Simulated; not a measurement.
# BiPb3N (built on the sites of a database entry of Ca3SbN): cost and accuracy of phonon frequencies, part 2 of 2

Which level is worth its cost for the vibrations of BiPb3N (built on the sites of a database entry of Ca3SbN)?

DFT PBEsol, scalar-relativistic, plane waves, PAW (the session's first sound run).

So far, highest optical mode at the zone centre (no LO-TO term) (cm⁻¹): step 5 (phonons at this level, cutoff 420 eV, level PBEsol, PAW) 154; step 7 (LDA, PAW, cell volume -3.4 %) 160; step 9 (PBE, PAW, cell volume +6.0 %) 141.

The structure was built from a prototype and need not be the compound's stable phase.

## 10. Relaxation at the next level, cutoff 420 eV, level revPBE, PAW

revPBE binds more weakly than PBE, so it marks the soft end of the GGA family. The cell is relaxed at this level first, starting from the base cell; the level goes from PBEsol, PAW to revPBE, PAW.

This step: DFT revPBE, scalar-relativistic, plane waves, PAW.

Contents of input.yaml:

```yaml
crystal:
  lattice:
    - [5.8725011716, 0.0, 0.0]
    - [0.0, 5.8725011716, 0.0]
    - [0.0, 0.0, 5.8725011716]
  atoms:
    - { symbol: Pb, position: [0.0, 0.5, 0.5] }
    - { symbol: Pb, position: [0.5, 0.0, 0.5] }
    - { symbol: Pb, position: [0.5, 0.5, 0.0] }
    - { symbol: Bi, position: [0.5, 0.5, 0.5] }
    - { symbol: "N", position: [0.0, 0.0, 0.0] }
kpoints:
  mp_grid: { grid: [6, 6, 6] }
hamiltonian:
  xc: revpbe
scf:
  occupations: { method: methfessel_paxton, width: 0.2 }
output:
  forces: true
  stress: true
  eigenvalues: true
relax:
  adjacent_minimum: "off"
  f_tol: 0.001
  max_steps: 60
  cell: { stress_tol: 0.01 }
```

Launch:

```bash
$ dft run input.yaml --threads 4 --pin off --max-ram 14336MiB --backend cpu --events-out ev --progress --plain --runs-dir out
```

Wall time 19 s (4 threads of Arm Neoverse V1, shared host); peak memory 0.68 GiB; 73 s of CPU time.

The steps of the relaxation:

```tsv
step	energy less that of the first step (eV)	largest force component (eV/Å)	pressure (GPa)	volume (Å³)
1	0.0000	0.0000	2.38	202.52
2	-0.1213	0.0000	0.19	219.39
3	-0.1218	0.0000	0.03	220.98
4	-0.1218	0.0000	0.00	221.27
5*	-0.1304	0.0000	0.04	221.27
6	-0.1303	0.0000	0.00	221.70
7*	-0.1305	0.0000	0.00	221.70
```

Relaxation steps marked * repeat the geometry before them on a plane-wave basis chosen anew for their cell, so energy and pressure can jump there.

Forces are held to the 48 operations that the run works with; a distortion that breaks them can't arise in this run.

```tsv
conventional cell, symmetrised	before	after	change
a (Å)	5.873	6.052	+3.1 %
b (Å)	5.873	6.052	+3.1 %
c (Å)	5.873	6.052	+3.1 %
volume (Å³/atom)	40.50	44.34	+9.5 %
```

The relaxed structure:

```
Pb Bi N
1.0
     6.05228    0.00000    0.00000
     0.00000    6.05228    0.00000
     0.00000    0.00000    6.05228
Pb Bi N
3 1 1
Direct
  0.00000 0.50000 0.50000
  0.50000 0.00000 0.50000
  0.50000 0.50000 0.00000
  0.50000 0.50000 0.50000
  0.00000 0.00000 0.00000
```

The volume is 44.34 Å³/atom, +9.5 % against the base level.

## 11. Phonons at this level, cutoff 420 eV, level revPBE, PAW

input.yaml, the sections that differ from step 10:

```yaml
crystal:
  lattice:
    - [6.0522790541, 0.0, 0.0]
    - [0.0, 6.0522790541, 0.0]
    - [0.0, 0.0, 6.0522790541]
  atoms:
    - { symbol: Pb, position: [0.0, 0.5, 0.5] }
    - { symbol: Pb, position: [0.5, 0.0, 0.5] }
    - { symbol: Pb, position: [0.5, 0.5, 0.0] }
    - { symbol: Bi, position: [0.5, 0.5, 0.5] }
    - { symbol: "N", position: [0.0, 0.0, 0.0] }
output:
  eigenvalues: true
phonons:
  method: dfpt
# kpoints, hamiltonian, scf: as in step 10
# relax: removed
```

Run time: 1.7 min. Hardware: 4 threads; peak memory 2.3 GiB; 6.6 min of CPU time.

The highest optical mode at the zone centre (no LO-TO term) is 132.6 cm⁻¹, -20.9 cm⁻¹ against the base run, at a volume +9.5 % from the base. Acoustic zeros apart, the lowest mode solved is imaginary, 166.4i cm⁻¹, so the energy falls along it.

## 12. Relaxation at the next level, cutoff 1142.88 eV, level LDA, NC

LDA is the simplest rung. It overbinds, so a smaller cell is to be expected. Norm-conserving potentials are used, which need a higher cutoff. The cell is relaxed at this level first, starting from the base cell; the level goes from PBEsol, PAW to LDA, NC, with a cutoff of 1143 eV. More than one thing changes, so a shift can't be laid on one alone.

This step: DFT LDA, scalar-relativistic, plane waves, norm-conserving pseudopotentials.

input.yaml, as its differences from that of step 11:

```diff
@@ -2,5 +2,5 @@
   lattice:
-    - [6.0522790541, 0.0, 0.0]
-    - [0.0, 6.0522790541, 0.0]
-    - [0.0, 0.0, 6.0522790541]
+    - [5.8725011716, 0.0, 0.0]
+    - [0.0, 5.8725011716, 0.0]
+    - [0.0, 0.0, 5.8725011716]
   atoms:
@@ -14,3 +14,4 @@
 hamiltonian:
-  xc: revpbe
+  xc: lda
+  pseudopotentials: { kind: nc }
 scf:
@@ -18,4 +19,9 @@
 output:
+  forces: true
+  stress: true
   eigenvalues: true
-phonons:
-  method: dfpt
+relax:
+  adjacent_minimum: "off"
+  f_tol: 0.001
+  max_steps: 60
+  cell: { stress_tol: 0.01 }
```

Wall time 38 s (4 threads); peak memory 1.2 GiB; 2.4 min of CPU time.

Relaxation path:

```tsv
step	energy less that of the first step (eV)	largest force component (eV/Å)	pressure (GPa)	volume (Å³)
1	0.0000	0.0000	-1.02	202.52
2	-0.0239	0.0000	-0.04	195.56
3	-0.0239	0.0000	0.00	195.32
4*	-0.0238	0.0000	0.00	195.32
```

Relaxation steps marked * repeat the geometry before them on a plane-wave basis chosen anew for their cell, so energy and pressure can jump there.

Forces are held to the 48 operations that the run works with; a distortion that breaks them can't arise in this run.

```tsv
conventional cell, symmetrised	before	after	change
a (Å)	5.873	5.802	-1.2 %
b (Å)	5.873	5.802	-1.2 %
c (Å)	5.873	5.802	-1.2 %
volume (Å³/atom)	40.50	39.06	-3.6 %
```

Final coordinates:

```cif
data_structure
_symmetry_space_group_name_H-M 'P 1'
_symmetry_Int_Tables_number 1
_cell_length_a 5.8020
_cell_length_b 5.8020
_cell_length_c 5.8020
_cell_angle_alpha 90.000
_cell_angle_beta 90.000
_cell_angle_gamma 90.000
_cell_volume 195.32
loop_
_atom_site_label
_atom_site_type_symbol
_atom_site_fract_x
_atom_site_fract_y
_atom_site_fract_z
_atom_site_occupancy
Pb1 Pb 0.00000 0.50000 0.50000 1
Pb2 Pb 0.50000 0.00000 0.50000 1
Pb3 Pb 0.50000 0.50000 0.00000 1
Bi4 Bi 0.50000 0.50000 0.50000 1
N5 N 0.00000 0.00000 0.00000 1
```

The volume is 39.06 Å³/atom, -3.6 % against the base level.

## 13. Phonons at this level, cutoff 1142.88 eV, level LDA, NC

input.yaml, the sections that differ from step 12:

```yaml
crystal:
  lattice:
    - [5.8020244859, 0.0, 0.0]
    - [0.0, 5.8020244859, 0.0]
    - [0.0, 0.0, 5.8020244859]
  atoms:
    - { symbol: Pb, position: [0.0, 0.5, 0.5] }
    - { symbol: Pb, position: [0.5, 0.0, 0.5] }
    - { symbol: Pb, position: [0.5, 0.5, 0.0] }
    - { symbol: Bi, position: [0.5, 0.5, 0.5] }
    - { symbol: "N", position: [0.0, 0.0, 0.0] }
output:
  eigenvalues: true
phonons:
  method: dfpt
# kpoints, hamiltonian, scf: as in step 12
# relax: removed
```

Run time: 3.9 min. Hardware: 4 threads; peak memory 5.3 GiB; 15 min of CPU time.

Patterns of degenerate modes are one choice out of their space. The modes at Γ (shares of kinetic energy by element, %) (negative means imaginary):

```tsv
mode	frequency (cm⁻¹)	symmetry	Pb %	Bi %	N %
1	-186.1	T1u	6	0	94
2	-186.1	T1u	6	0	94
3	-186.1	T1u	6	0	94
4	-52.1	T2u	100	0	0
5	-52.1	T2u	100	0	0
6	-52.1	T2u	100	0	0
7	-50.2	T1u	66	30	4
8	-50.2	T1u	66	30	4
9	-50.2	T1u	66	30	4
10	0.0	acoustic	74	25	2
11	0.0	acoustic	74	25	2
12	0.0	acoustic	74	25	2
13	160.8	T1u	55	45	0
14	160.8	T1u	55	45	0
15	160.8	T1u	55	45	0
```

The highest optical mode at the zone centre (no LO-TO term) is 160.8 cm⁻¹, +7.2 cm⁻¹ against the base run, at a volume -3.6 % from the base. Acoustic zeros apart, the lowest mode solved is imaginary, 186.1i cm⁻¹, so the energy falls along it.

## 14. Relaxation at the next level, cutoff 1142.88 eV, level PBEsol, PseudoDojo NC

Norm-conserving potentials of the PseudoDojo family are used (some regenerated from its inputs), which need a higher cutoff. With all else kept, this tests the treatment of the core. The cell is relaxed at this level first, starting from the base cell; the level goes from PBEsol, PAW to PBEsol, PseudoDojo NC, with a cutoff of 1143 eV.

This step: DFT PBEsol, scalar-relativistic, plane waves, PseudoDojo norm-conserving pseudopotentials.

Contents of input.yaml:

```yaml
crystal:
  lattice:
    - [5.8725011716, 0.0, 0.0]
    - [0.0, 5.8725011716, 0.0]
    - [0.0, 0.0, 5.8725011716]
  atoms:
    - { symbol: Pb, position: [0.0, 0.5, 0.5] }
    - { symbol: Pb, position: [0.5, 0.0, 0.5] }
    - { symbol: Pb, position: [0.5, 0.5, 0.0] }
    - { symbol: Bi, position: [0.5, 0.5, 0.5] }
    - { symbol: "N", position: [0.0, 0.0, 0.0] }
kpoints:
  mp_grid: { grid: [6, 6, 6] }
hamiltonian:
  xc: pbesol
  pseudopotentials: { kind: nc, accuracy: standard }
scf:
  occupations: { method: methfessel_paxton, width: 0.2 }
output:
  forces: true
  stress: true
  eigenvalues: true
relax:
  adjacent_minimum: "off"
  f_tol: 0.001
  max_steps: 60
  cell: { stress_tol: 0.01 }
```

Wall time 36 s (4 threads); peak memory 1.4 GiB; 2.3 min of CPU time.

The volume is 40.41 Å³/atom, -0.2 % against the base level.

## 15. Phonons at this level, cutoff 1142.88 eV, level PBEsol, PseudoDojo NC

input.yaml, the sections that differ from step 14:

```yaml
crystal:
  lattice:
    - [5.8680030213, 0.0, 0.0]
    - [0.0, 5.8680030213, 0.0]
    - [0.0, 0.0, 5.8680030213]
  atoms:
    - { symbol: Pb, position: [0.0, 0.5, 0.5] }
    - { symbol: Pb, position: [0.5, 0.0, 0.5] }
    - { symbol: Pb, position: [0.5, 0.5, 0.0] }
    - { symbol: Bi, position: [0.5, 0.5, 0.5] }
    - { symbol: "N", position: [0.0, 0.0, 0.0] }
output:
  eigenvalues: true
phonons:
  method: dfpt
# kpoints, hamiltonian, scf: as in step 14
# relax: removed
```

It took 5.1 min on 4 threads; peak memory 6.7 GiB.

Patterns of degenerate modes are one choice out of their space. Modes at Γ, with each element's share of the kinetic energy (negative means imaginary):

```tsv
mode	frequency (cm⁻¹)	symmetry	Pb %	Bi %	N %
1	-179.5	T1u	6	0	94
2	-179.5	T1u	6	0	94
3	-179.5	T1u	6	0	94
4	-49.9	T2u	100	0	0
5	-49.9	T2u	100	0	0
6	-49.9	T2u	100	0	0
7	-48.0	T1u	66	30	4
8	-48.0	T1u	66	30	4
9	-48.0	T1u	66	30	4
10	0.0	acoustic	74	25	2
11	0.0	acoustic	74	25	2
12	0.0	acoustic	74	25	2
13	154.3	T1u	55	45	0
14	154.3	T1u	55	45	0
15	154.3	T1u	55	45	0
```

The highest optical mode at the zone centre (no LO-TO term) is 154.3 cm⁻¹, +0.7 cm⁻¹ against the base run, at a volume -0.2 % from the base. Acoustic zeros apart, the lowest mode solved is imaginary, 179.5i cm⁻¹, so the energy falls along it.

## 16. The series together

Times are for 4 threads of Arm Neoverse V1, shared host. The series side by side:

```tsv
no.	level	highest optical mode at the zone centre (no LO-TO term) (cm⁻¹)	volume per atom (Å³)	lowest optical zone-centre mode (cm⁻¹)	time	memory (GiB)
1	PBEsol, PAW	153.6	40.50	-179.3	68 s	2.0
2	LDA, PAW	160.0	39.12	-186.1	67 s	1.9
3	PBE, PAW	140.9	42.94	-170.2	97 s	2.2
4	revPBE, PAW	132.6	44.34	-166.4	1.7 min	2.3
5	LDA, NC	160.8	39.06	-186.1	3.9 min	5.3
6	PBEsol, PseudoDojo NC	154.3	40.41	-179.5	5.1 min	6.7
```

## 17. The ladder

All rungs together, with their cost.

Cost is the CPU time of the rung's last relaxation and its phonon run. Ladder, by row:

```tsv
level	volume (Å³/atom)	gap on mesh (eV)	highest optical mode at Γ (cm⁻¹)	lowest solved mode, acoustic zeros apart (cm⁻¹)	highest frequency (cm⁻¹)	zero-point energy (eV/cell)	mean ε∞	core-minutes
PBEsol, PAW	40.5	0	153.6	-179.3	–	–	–	4.9
LDA, PAW	39.12	0	160	-186.1	–	–	–	5.3
PBE, PAW	42.94	0	140.9	-170.2	–	–	–	7.4
revPBE, PAW	44.34	0	132.6	-166.4	–	–	–	7.9
LDA, NC	39.06	0	160.8	-186.1	–	–	–	17.7
PBEsol, PseudoDojo NC	40.41	0	154.3	-179.5	–	–	–	22.2
```

## 18. Results

* highest optical mode at the zone centre (no LO-TO term), PBEsol, PAW: 154 cm⁻¹
* highest optical mode at the zone centre (no LO-TO term), LDA, PAW: 160 cm⁻¹
* highest optical mode at the zone centre (no LO-TO term), PBE, PAW: 141 cm⁻¹
* highest optical mode at the zone centre (no LO-TO term), revPBE, PAW: 133 cm⁻¹
* highest optical mode at the zone centre (no LO-TO term), LDA, NC: 161 cm⁻¹
* highest optical mode at the zone centre (no LO-TO term), PBEsol, PseudoDojo NC: 154 cm⁻¹

What this shows: Across the rungs the highest optical mode at the zone centre (no LO-TO term) spans 133 cm⁻¹ (revPBE, PAW) to 161 cm⁻¹ (LDA, NC), a spread of 18.3 % of the base value, while the cell spans 39.06 (LDA, NC) to 44.34 Å³/atom (revPBE, PAW). Rung by rung, a larger cell goes with a softer mode, which suggests that volume drives much of the spread. The structure has imaginary modes at every level. The phonon runs cost from 4.3 min (LDA, PAW) to 20 min (PBEsol, PseudoDojo NC) of CPU time. The lowest optical mode at Γ spans -186 cm⁻¹ (LDA, NC) to -166 cm⁻¹ (revPBE, PAW) (negative means imaginary). With no gap, or one that is small against the smearing, the frequencies hang on the k mesh and the smearing, most of all near Kohn anomalies. Spin-orbit coupling is left out, which can matter for the heavy elements here. The starting cell was built on a prototype and not taken from a measurement, so the phase need not exist. These are harmonic frequencies at zero temperature: anharmonic shifts, linewidths and thermal expansion are left out.

[Logs are printed without paths, hosts, clocks, repeated set-up lines and the standing remarks that a program may print on its own settings, such as how far it seeks lower states.]

[Hosts, paths, dates, database ids (printed as entryN), source tags and the programs' standing remarks are cut or masked in the printed files.]
